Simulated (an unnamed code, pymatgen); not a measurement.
# What cell gives these lines?

Radiation: neutrons of λ = 1.1545 Å (absorption by In left out). One phase. Its formula is CrInCl3F2.

Simulated with pymatgen: kinematic powder neutron diffraction, constant wavelength, bound coherent scattering lengths of natural elements, Lorentz factor 1/(sin² θ cos θ), nuclear scattering alone; isotropic B of 0.78 Å² (In), 1.01 Å² (Cr), 0.92 Å² (Cl) and 1.11 Å² (F). Listed are lines of intensity 1 or more between 2° and 40°.

2θ in degrees (relative intensity): 11.782 (5.8), 16.293 (62), 16.511 (20), 16.709 (1.7), 17.082 (16), 23.420 (67), 23.691 (6.7), 23.844 (100), 27.038 (48), 28.545 (1.9), 28.929 (67), 29.593 (37), 31.334 (1.6), 32.927 (49), 33.378 (29), 33.454 (71), 33.788 (7.8), 33.964 (1.0), 34.558 (22), 35.866 (18), 37.321 (5.5), 37.726 (5.0), 38.428 (3.7), 38.527 (1.4)

Find the lattice, the cell and the symmetry.

A cell with orthorhombic axes accounts for every line: 1/d² = h²/a² + k²/b² + l²/c². Least squares over the listed lines gives 1/a² = 0.046810, 1/b² = 0.016548 and 1/c² = 0.015065 Å⁻².

| 2θ (°) | 1/d² obs | hkl | 1/d² calc |
| --- | --- | --- | --- |
| 11.782 | 0.03161 | 011 | 0.03161 |
| 16.293 | 0.06026 | 002 | 0.06026 |
| 16.511 | 0.06187 | 101 | 0.06187 |
| 16.709 | 0.06336 | 110 | 0.06336 |
| 17.082 | 0.06619 | 020 | 0.06619 |
| 23.420 | 0.12362 | 112 | 0.12362 |
| 23.691 | 0.12646 | 022 | 0.12645 |
| 23.844 | 0.12807 | 121 | 0.12807 |
| 27.038 | 0.16400 | 031 | 0.16400 |
| 28.545 | 0.18240 | 103 | 0.18240 |
| 28.929 | 0.18724 | 200 | 0.18724 |
| 29.593 | 0.19574 | 130 | 0.19574 |
| 31.334 | 0.21885 | 211 | 0.21885 |
| 32.927 | 0.24104 | 004 | 0.24104 |
| 33.378 | 0.24750 | 202 | 0.24750 |
| 33.454 | 0.24859 | 123 | 0.24859 |
| 33.788 | 0.25344 | 220 | 0.25343 |
| 33.964 | 0.25601 | 132 | 0.25600 |
| 34.558 | 0.26476 | 040 | 0.26477 |
| 35.866 | 0.28451 | 033 | 0.28452 |
| 37.321 | 0.30723 | 024 | 0.30723 |
| 37.726 | 0.31369 | 222 | 0.31369 |
| 38.428 | 0.32503 | 042 | 0.32503 |
| 38.527 | 0.32664 | 141 | 0.32664 |

Cell: a = 4.6220 Å, b = 7.7737 Å, c = 8.1473 Å; volume 292.7 Å³. The axes may be named in another order, which changes the symbols below.

All indices obey h+k+l=2n, so the lattice is body-centred (I). The space group sets no further condition on zones or rows. Absences alone leave I222, I2_12_12_1, I2mm, Im2m, Imm2 and Immm; intensities must choose among them.

In the model, 2 formula units of CrInCl3F2 fill the cell, 20.9 Å³ a site, density 3.53 g/cm³.

The structure behind the pattern is CrInCl3F2 in Immm (no. 71):

```csv
site,atom,x,y,z
2a,In,0,0,0
2c,Cr,0,0,1/2
2d,Cl,1/2,0,1/2
4h,Cl,0,0.6963,1/2
4i,F,0,0,0.7333
```

A made-up structure: cell and coordinates come from a PBEsol relaxation of a made-up starting structure.

Run times and hardware (CrInCl3F2), all on 4 threads of Arm Neoverse V1, shared host:

| program | run | level | atoms | k-mesh | cutoff | wall time |
| --- | --- | --- | --- | --- | --- | --- |
| pymatgen | neutron powder pattern | – | – | – | – | 1.6 s |
| unnamed code | cell relaxation | PBEsol, spin-polarised | 7 | 7×7×7 | 420 eV | 1.8 min |

[Logs are printed without paths, hosts, clocks, repeated set-up lines and the standing remarks that a program may print on its own settings, such as how far it seeks lower states.]

[A formula made up here can match a known compound.]
